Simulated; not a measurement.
# What other settings do to the phonons of BeTe (model cell, started as NiAs type)

Which inputs matter for the phonons of BeTe (model cell, started as NiAs type), and which break the run?

Calculated with an electronic-structure code; DFT PBEsol, scalar-relativistic, plane waves, PAW; PAW set soft_1.

The structure was built from a prototype and need not be the compound's stable phase.

### 1. The structure

The structure is hexagonal, space group P6_3/mmc (No. 194). Conventional cell: a = 3.804 Å, b = 3.804 Å, c = 5.971 Å, α = 90.00°, β = 90.00°, γ = 120.00°. Be has 6 Te at 2.66 Å nearest. Nearest to Te lie 6 Be at 2.66 Å. Farther neighbours and most contacts between anions are not listed.

As a file:

```cif
data_structure
_symmetry_space_group_name_H-M 'P6_3/mmc'
_symmetry_Int_Tables_number 194
_cell_length_a 3.8042
_cell_length_b 3.8042
_cell_length_c 5.9706
_cell_angle_alpha 90.000
_cell_angle_beta 90.000
_cell_angle_gamma 120.000
_cell_volume 74.83
loop_
_atom_site_label
_atom_site_type_symbol
_atom_site_symmetry_multiplicity
_atom_site_Wyckoff_symbol
_atom_site_fract_x
_atom_site_fract_y
_atom_site_fract_z
_atom_site_occupancy
Be1 Be 2 a 0.00000 0.00000 0.00000 1
Te1 Te 2 c 0.33333 0.66667 0.25000 1
```

### 2. Linear response at the zone centre

The cell comes from relaxations at this level that are not shown. The zone centre comes first: it holds the modes that light can see, as far as symmetry allows. No field response is asked, since the mesh shows no gap.

input.yaml reads:

```yaml
crystal:
  lattice:
    - [3.8041549245, 3.0095e-06, 0.0]
    - [-1.9020800686, 3.2944932997, 0.0]
    - [0.0, 0.0, 5.9705706209]
  atoms:
    - { symbol: Be, position: [0.0, 0.0, 0.0] }
    - { symbol: Be, position: [0.0, 0.0, 0.5] }
    - { symbol: Te, position: [0.3333333333, 0.6666666667, 0.25] }
    - { symbol: Te, position: [0.6666666667, 0.3333333333, 0.75] }
kpoints:
  mp_grid: { grid: [12, 12, 8] }
hamiltonian:
  xc: pbesol
  pseudopotentials: { kind: paw, paw: { folder: soft_1 }, xc_functional: pbe }
scf:
  occupations: { method: methfessel_paxton, width: 0.2 }
output:
  eigenvalues: true
phonons:
  method: dfpt
```

Command:

```console
$ dft run input.yaml --threads 4 --pin off --max-ram 10240MiB --backend cpu --events-out ev --progress --plain --runs-dir out
```

Numbers of over 12 decimals in the logs are rounded to 6 here.

What it wrote:

```text
Engine: dft, aarch64-unknown-linux-gnu
Pseudopotentials: kind: paw
Pseudopotential: Be, paw, valence charge 2, recommended cutoff 420 eV (normal), soft_1/Be.paw
Pseudopotential: Te, paw, valence charge 16, recommended cutoff 420 eV (normal), soft_1/Te.paw
Functional definition: PBEsol
  exchange = pbesol_x
  correlation = pbesol_c
Crystal: 4 atoms, lattice volume = 74.828 Å³
Basis set: ecut = 420 eV, 1459 PW (Γ), exchange–correlation on 54×54×80 points (8 copies of the dense FFT grid, shifted against one another)
Bands: 22, of which v1, the nominal top of the filled ones, is band 18 counted from 1 (17 counted from 0)
Symmetry: 24 space group operations
k-points: 320 of 1152 (irreducible under 2 space group operations, time reversal used)
Non-local potential: Be, projectors of the file, l = 0: 2, l = 1: 2, l = 2: 1
Non-local potential: Te, projectors of the file, l = 0: 2, l = 1: 2, l = 2: 2, l = 3: 1
PAW form: soft (Blöchl's): semilocal exchange-correlation on the pseudo side does not see the compensation charge
PAW frozen core: Be, regenerated for the run's functional, and the local potential with it (the file was generated under x = pbe(κ = 0.804, μ = 0.219515), c = pbe(β = 0.066725))
PAW frozen core: Te, regenerated for the run's functional, and the local potential with it (the file was generated under x = pbe(κ = 0.804, μ = 0.219515), c = pbe(β = 0.066725))
PAW one-centre angular grid: Be, 110 points (default); XC on 64 Gauss nodes
PAW one-centre angular grid: Te, 590 points (default); XC on 64 Gauss nodes
Initial density: superposition of atomic densities (chi_scale 0.1, normalization cell, long waves kept (reshape's long-wave potential 0.00 eV rms))
Initial wavefunctions: pseudopotential atomic-orbital guess
Functional: x = pbesol(κ = 0.804, μ = 0.123457), c = pbesol(β = 0.046)
SCF iter   1: F=—  HF=-13983.629899 eV  |F-HF|=—  |Δ(HF+E_count)|=         —  Δρ=1.83e-2  dr2=2.05e-1  ethr=3.10e-3  ⟨swp⟩=6.4  Hψ=35535  notcnv=0
preconditioner: auto → Kerker (q_TF=auto, 2.415 Å⁻¹)  [metal: Δε(μ)=0.069 eV  Ē_g=8.395 eV  σ=0.200 eV  W_gap=0.27  n_scr=22 (ndim 8)  ℏωp=17.2 eV  f_vac=0.000  D(μ)=0.71/eV (n_scr^D=2)]
SCF iter   2: F=—  HF=-13983.607725 eV  |F-HF|=—  |Δ(HF+E_count)|=   2.22e-2  S|Δr|=    0.00e0  Δρ=1.15e-2  dr2=9.05e-2  ethr=5.70e-4  ⟨swp⟩=1.0  Hψ=9600  notcnv=0
SCF iter   3: F=—  HF=-13983.591312 eV  |F-HF|=—  |Δ(HF+E_count)|=   1.64e-2  S|Δr|=    0.00e0  Δρ=1.86e-3  dr2=4.40e-3  ethr=2.51e-4  ⟨swp⟩=2.0  Hψ=8156  notcnv=0
SCF iter   4: F=—  HF=-13983.591107 eV  |F-HF|=—  |Δ(HF+E_count)|=   2.06e-4  S|Δr|=    0.00e0  Δρ=4.86e-4  dr2=2.09e-4  ethr=1.22e-5  ⟨swp⟩=2.1  Hψ=9532  notcnv=0
SCF iter   5: F=—  HF=-13983.591156 eV  |F-HF|=—  |Δ(HF+E_count)|=   4.93e-5  S|Δr|=    0.00e0  Δρ=1.10e-4  dr2=8.81e-6  ethr=5.80e-7  ⟨swp⟩=2.9  Hψ=13093  notcnv=0
SCF iter   6: F=—  HF=-13983.591155 eV  |F-HF|=—  |Δ(HF+E_count)|=   9.62e-7  S|Δr|=    0.00e0  Δρ=2.96e-5  dr2=6.93e-7  ethr=2.45e-8  ⟨swp⟩=2.0  Hψ=12789  notcnv=0
SCF iter   7: F=—  HF=-13983.591155 eV  |F-HF|=—  |Δ(HF+E_count)|=   5.11e-8  S|Δr|=    0.00e0  Δρ=7.75e-6  dr2=3.73e-8  ethr=1.93e-9  ⟨swp⟩=2.0  Hψ=12826  notcnv=0
SCF iter   8: F=—  HF=-13983.591155 eV  |F-HF|=—  |Δ(HF+E_count)|=   3.58e-9  S|Δr|=    0.00e0  Δρ=1.05e-6  dr2=1.00e-9  ethr=1.04e-10  ⟨swp⟩=2.5  Hψ=9595  notcnv=0
SCF iter   9: F=—  HF=-13983.591155 eV  |F-HF|=—  |Δ(HF+E_count)|=  7.28e-11  S|Δr|=    0.00e0  Δρ=2.18e-7  dr2=4.71e-11  ethr=2.79e-12  ⟨swp⟩=2.0  Hψ=9221  notcnv=0
SCF iter  10: F=-13983.591155 eV  HF=-13983.591155 eV  |F-HF|=1.82e-12  |Δ(HF+E_count)|=  5.46e-12  S|Δr|=    0.00e0  Δρ=3.50e-8  dr2=1.17e-12  ethr=1.00e-12  ⟨swp⟩=6.1  Hψ=31274  notcnv=0
SCF 1 converged in 10 iterations: F = -13983.591155 eV  dr2 = 1.17e-12
  greatest PAW one-centre occupation: 0.998 electrons in one spin orbital (limit 2), on the Te atom at site 3 (counted from 0), in its partial waves of l = 2
DFPT response loops at Γ: preconditioner auto → Kerker (q_TF=auto, 2.415 Å⁻¹) (partly filled bands, converged f_vac=0.000); β = 1.00, the filter's whole step (`scf.mixing.beta` (0.50) is not read by the response loops under this deck's `scf.mixing.preconditioner`; to damp them name `kerker` or `kerker_dos`, under which they read `scf.mixing.beta`, and type it under 1.00, their step now; both keys bind the ground state too); Broyden in place of MSR1
SCF converged after 10 iterations
Stability not checked: this state was not tested for a lower state beside it, because cold or Methfessel-Paxton smearing, or corrected tetrahedra, fill the levels in a way that the test cannot read (fill_not_monotonic; see scf.lower_state_search)
Free energy (F): -13983.591155 eV
Harris-Foulkes:  -13983.591155 eV  (|F-HF|=1.82e-12)
Internal energy: -13983.591475 eV  (E = F + TS)
E sigma→0 (E₀):  -13983.591235 eV
Entropy (-TS):   0.000321 eV (0.080 meV/atom)
Fermi energy:    10.300868 eV
--- Per-component energies (eV) ---
  E_band       = -450.370141
  E_kinetic    = 384.539475
  E_local      = -3078.729035  (includes V_loc(G=0)·N_el)
  E_nonlocal   = 145.547057
  E_hartree    = 1571.751634
  E_xc         = -282.689724
  E_vxc        = -244.493641  (∫ρ·V_xc dr)
  E_paw        = -9303.163344  (= ΣΔE_a)
  E_vpaw       = -800.737446  (= ΣTr[D̂ρ^β])
  E_aug_tail   = 0.000163  (compensation charges beyond the density's cutoff)
  E_ewald      = -3421.616387
  E_core_change = 0.768685  (= ΣΔE_core)
  E_smearing   = 0.000321  (= −TS)
  E_closure    = 0.000000  (closes the sum)
  Σ components = -13983.591155   (vs F -13983.591155, Δ=0.00e0)
--- Band table (eV; the first three rows and the last of 320) ---
  k-point 0: bands = [... 14 lower, 9.5205, 9.7648, 9.7648, 10.6962, 12.5532, 12.8174, 13.9520, 13.9520]
  k-point 1: bands = [... 14 lower, 9.5411, 9.7705, 9.7705, 10.1788, 12.5844, 12.9392, 13.8721, 13.8721]
  k-point 2: bands = [... 14 lower, 9.5966, 9.5966, 9.7796, 9.7796, 12.6723, 13.0514, 13.7140, 13.7140]
  k-point 319: bands = [... 14 lower, 5.7272, 5.7272, 9.3105, 9.3105, 12.8707, 12.8707, 13.5343, 13.5343]
--- Phonons (Γ-DFPT): 4 representative perturbations + reference, on 320 of 1152 k-points (Σ response iterations 13) ---
  k mesh reduced under 2 symmetry operations, with k and −k counted as one. Each operation leaves every solved perturbation unchanged. A smaller set is not used because it would not reduce the number of displacements times k-points to solve
  ASR residual: 6.305e-5 → 0.000e0 eV/Å²; symmetrization residual: 6.760e-5 eV/Å²
  ASR residual per site (eV/Å²): 6.31e-5 6.31e-5 1.76e-5 1.76e-5
  Γ frequencies (cm⁻¹): -177.71 0.00 0.00 0.00 82.80 82.80 105.29 105.29 148.76 230.36 230.36 379.37
  non-analytic LO–TO correction: not included (Born effective charges unavailable; polar crystals: no LO–TO splitting at Γ)
```

Run time: 65 s. Hardware: 4 threads of Arm Neoverse V1, shared host; peak memory 1.8 GiB.

Reading the cycles: dr2 is the Hartree energy of the density residual (eV), the measure of convergence; HF is the Harris–Foulkes estimate of the energy, which meets the free energy F at convergence.

Numbers from this step:

* volume per atom: 18.71 Å³
* gap on the k-mesh: 0 eV
* sum-rule residual before enforcement: 6.31e-5 eV/Å²
* point group: 6/mmm
* highest optical mode at the zone centre (no LO-TO term): 379.4 cm⁻¹
* lowest optical zone-centre mode: -177.7 cm⁻¹

Patterns of degenerate modes are one choice out of their space. Modes at Γ, with each element's share of the kinetic energy (negative means imaginary):

```
mode  frequency (cm⁻¹)  symmetry  Be %  Te %
   1            -177.7       A2u    93     7
   2               0.0  acoustic     7    93
   3               0.0  acoustic     7    93
   4               0.0  acoustic     7    93
   5              82.8       E2u   100     0
   6              82.8       E2u   100     0
   7             105.3       E2g     0   100
   8             105.3       E2g     0   100
   9             148.8       B1g     0   100
  10             230.4       E1u    93     7
  11             230.4       E1u    93     7
  12             379.4       B2u   100     0
```

Displacements in mode 1 (-177.7 cm⁻¹), the largest set to 1:
```
Be1  0.00  0.00  1.00
Be2  0.00  0.00  1.00
Te3  0.00  0.00 -0.07
Te4  0.00  0.00 -0.07
```

Displacements in mode 12 (379.4 cm⁻¹), the largest set to 1:
```
Be1  0.00  0.00  1.00
Be2  0.00  0.00 -1.00
Te3  0.00  0.00  0.00
Te4  0.00  0.00  0.00
```

Before it was imposed, the acoustic sum rule was missed by 6.3e-5 eV/Å². Small misses are needed for a sound result but don't prove that mesh and cutoff are converged. The lowest optical mode is imaginary, 177.7i cm⁻¹, so the energy falls along it.

### 3. Phonons on a q mesh

Stability and thermal properties need the whole zone. Linear response on a 3×3×2 q mesh gives force constants as far as a supercell of that size would.

Edit input.yaml of step 2 so:

```diff
@@ -21 +21,9 @@
   method: dfpt
+  qmesh: [3, 3, 2]
+  temperatures: { t_max: 1000, t_step: 50 }
+  qpath:
+    path:
+      - [[0.0, 0.0, 0.0], [0.5, 0.0, 0.0], [0.33333333, 0.33333333, 0.0], [0.0, 0.0, 0.0], [0.0, 0.0, 0.5], [0.5, 0.0, 0.5], [0.33333333, 0.33333333, 0.5], [0.0, 0.0, 0.5]]
+      - [[0.5, 0.0, 0.5], [0.5, 0.0, 0.0]]
+      - [[0.33333333, 0.33333333, 0.5], [0.33333333, 0.33333333, 0.0]]
+    npoints: 10
```

What it wrote:

```text
Warning: phonons: the dynamical matrix that this run interpolates holds no multipole term above the dipole-dipole one, and a site of this crystal is no centre of inversion, so its interpolated transverse optical and acoustic branches and sound speeds can stay off near Gamma, and the density of states and the thermodynamics with them. What a run solves at a wave vector of phonons.qpoints, Gamma apart, where the deck admits one, is free of this, and under fd what a larger phonons.supercell samples
[...]
Crystal: 4 atoms, lattice volume = 74.828 Å³
Basis set: ecut = 420 eV, 1459 PW (Γ), exchange–correlation on 54×54×80 points (8 copies of the dense FFT grid, shifted against one another)
Bands: 22, of which v1, the nominal top of the filled ones, is band 18 counted from 1 (17 counted from 0)
Symmetry: 24 space group operations
k-points: 95 of 1152
[...]
SCF iter   1: F=—  HF=-13983.629947 eV  |F-HF|=—  |Δ(HF+E_count)|=         —  Δρ=1.83e-2  dr2=2.05e-1  ethr=3.10e-3  ⟨swp⟩=6.4  Hψ=10515  notcnv=0
[...]
SCF iter  10: F=-13983.591155 eV  HF=-13983.591155 eV  |F-HF|=3.64e-12  |Δ(HF+E_count)|=  1.09e-11  S|Δr|=    0.00e0  Δρ=3.27e-8  dr2=1.10e-12  ethr=1.00e-12  ⟨swp⟩=6.1  Hψ=9177  notcnv=0
SCF 1 converged in 10 iterations: F = -13983.591155 eV  dr2 = 1.10e-12
[...]
iter 1 solved again at ethr=2.86e-7 eV; its pass at ethr=3.10e-3 eV (dr2=1.03e-4 eV) is discarded
SCF iter   1: F=—  HF=-13983.591157 eV  |F-HF|=—  |Δ(HF+E_count)|=         —  Δρ=1.37e-6  dr2=7.20e-10  ethr=2.86e-7  ⟨swp⟩=3.1  Hψ=16141  notcnv=0
eigensolver tolerance schedule: the retry pair's looser diagonalisation over-reported the residual by 142860.59 of it (diagonalisation noise at an unbounded share of the residual, at the tolerance the schedule requests for it); recorded, not acted on — ethr = c·dr2/N_el stays at c = 1.0e-1
[...]
SCF iter   2: F=—  HF=-13983.591155 eV  |F-HF|=—  |Δ(HF+E_count)|=   1.75e-6  S|Δr|=    0.00e0  Δρ=6.70e-7  dr2=1.47e-10  ethr=2.00e-12  ⟨swp⟩=4.0  Hψ=6127  notcnv=0
[...]
SCF iter   5: F=-13983.591155 eV  HF=-13983.591155 eV  |F-HF|=3.64e-12  |Δ(HF+E_count)|=  2.00e-11  S|Δr|=    0.00e0  Δρ=1.44e-7  dr2=8.09e-12  ethr=1.00e-12  ⟨swp⟩=2.4  Hψ=4691  notcnv=0
SCF 2 converged in 5 iterations: F = -13983.591155 eV  dr2 = 8.09e-12
phonons: the bands overlap, so this run is a metal and interpolates without the dipole-dipole term. If the crystal is really an insulator or semiconductor, its LO-TO splitting is missing
NSCF: frozen V_eff on 95 k-points
[...]
DFPT response loops at q = (0, 0, 0) (fractional): preconditioner auto → Kerker (q_TF=auto, 2.415 Å⁻¹) (partly filled bands, converged f_vac=0.000); β = 1.00, the filter's whole step (`scf.mixing.beta` (0.50) is not read by the response loops under this deck's `scf.mixing.preconditioner`; to damp them name `kerker` or `kerker_dos`, under which they read `scf.mixing.beta`, and type it under 1.00, their step now; both keys bind the ground state too); Broyden in place of MSR1
[...]
SCF converged after 10 iterations
[...]
Free energy (F): -13983.591155 eV
[...]
Internal energy: -13983.591475 eV  (E = F + TS)
E sigma→0 (E₀):  -13983.591235 eV
Entropy (-TS):   0.000321 eV (0.080 meV/atom)
Fermi energy:    10.300868 eV
[...]
--- Band table (eV; the first three rows and the last of 95) ---
  k-point 0: bands = [... 14 lower, 9.5205, 9.7648, 9.7648, 10.6962, 12.5532, 12.8174, 13.9520, 13.9520]
  k-point 1: bands = [... 14 lower, 9.5411, 9.7705, 9.7705, 10.1788, 12.5844, 12.9392, 13.8721, 13.8721]
  k-point 2: bands = [... 14 lower, 9.5966, 9.5966, 9.7796, 9.7796, 12.6723, 13.0514, 13.7140, 13.7140]
  k-point 94: bands = [... 14 lower, 4.6991, 4.6991, 9.9402, 9.9402, 12.4950, 12.4950, 12.9194, 12.9194]
--- Phonons (Γ-DFPT): 4 representative perturbations + reference (Σ response iterations 13) ---
  ASR residual: 6.522e-5 → 0.000e0 eV/Å²; symmetrization residual: 5.862e-7 eV/Å²
  ASR residual per site (eV/Å²): 6.52e-5 6.52e-5 2.63e-5 2.63e-5
[...]
--- Phonons (arbitrary-q DFPT): 6 irreducible q on the 3×3×2 mesh ---
  q = [0.0000, 0.0000, 0.0000] (star 1, of the zone-centre solve; hermiticity 1.23e-7, symmetrization 5.16e-8): -177.71 -0.00 -0.00 0.00 82.80 82.80 105.29 105.29 148.76 230.36 230.36 379.37
  q = [0.0000, 0.0000, -0.5000] (star 1, 4 solved perturbations in 1176 linear systems a pass and spin channel, the states on 580 of 1152 k-point pairs; hermiticity 5.59e-8, symmetrization 3.01e-8): 38.04 38.04 38.04 38.04 107.97 107.97 223.58 223.58 223.58 223.58 314.22 314.22
[...]
sum rule: each row above includes the acoustic sum rule's correction from the zone centre's row sums; it moved no ω² by more than (1.40 cm⁻¹)²
  mesh force constants: q→R imaginary residual 0.00e0; ASR residual 6.522e-5 → 0.000e0 eV/Å²; symmetrization residual 7.105e-15 eV/Å²
  interpolated dispersion: 93 rows × 12 modes
  density of states and harmonic sums: on the 21×21×12 q-mesh, interpolated from the force constants of a 3×3×2 supercell (no non-analytic term)
  largest difference from the sums on the solved wave vectors: F 2.04e-2 eV, S 3.75e-5 and C_V 1.71e-5 eV/K
  zero-point energy: 0.106542 eV/cell   skipped modes (ω ≤ 0): 393, of them read as no rigid motion or as one in doubt: 390 (1.198e0 modes/cell left out, lowest -177.71 cm⁻¹)   left out of the sums: 9.99e-2 of the cell's modes: C_V's classical limit lies that fraction below 3 k_B per atom; for a crystal, a wire or a layer, F and S can be off by more, and a phonons.interpolated_qmesh denser along its periods is the remedy for the sampling
```

Run time: 12 min. Hardware: 4 threads; peak memory 4.4 GiB; 48 min of CPU time.

This step gave:

```yaml
sum_rule_residual_before_enforcement: 6.52e-5 eV/Å²
lowest_frequency_on_the_path: -177.7 cm⁻¹
highest_frequency_on_the_path_or_at_a_solved_wavevector: 400 cm⁻¹
lowest_mode_on_the_q_mesh_acoustic_modes_at_gamma_apart: -177.7 cm⁻¹
```

Frequencies (cm⁻¹) solved at each irreducible wavevector; negative means imaginary. Frequencies by wavevector, by row:

```
q in reciprocal lattice units  star  mode 1  mode 2  mode 3  mode 4  mode 10  mode 11  mode 12
                        0 0 0     1  -177.7       0       0       0    230.4    230.4    379.4
                     0 0 -0.5     1      38      38      38      38    223.6    314.2    314.2
                   0 0.3333 0     6  -138.4    51.6    55.4      72    213.5      220      378
                0 0.3333 -0.5     6      62      62    83.3    83.3    207.9    281.1    281.1
              0.3333 0.3333 0     2  -115.5   -71.5    94.6    94.6    229.5    254.1    254.1
           0.3333 0.3333 -0.5     2   -58.2   -58.2    60.5    60.5    196.9    331.2    331.2
```

Symmetry leaves 6 wavevectors to solve. The lowest mode among them, the acoustic zeros apart, lies at Γ and is imaginary, 177.7i cm⁻¹, so the energy falls along it.

[end of part 1 of 3]

[Logs are printed without paths, hosts, clocks, repeated set-up lines and the standing remarks that a program may print on its own settings, such as how far it seeks lower states.]

[Hosts, paths, dates, database ids (printed as entryN), source tags and the programs' standing remarks are cut or masked in the printed files.]
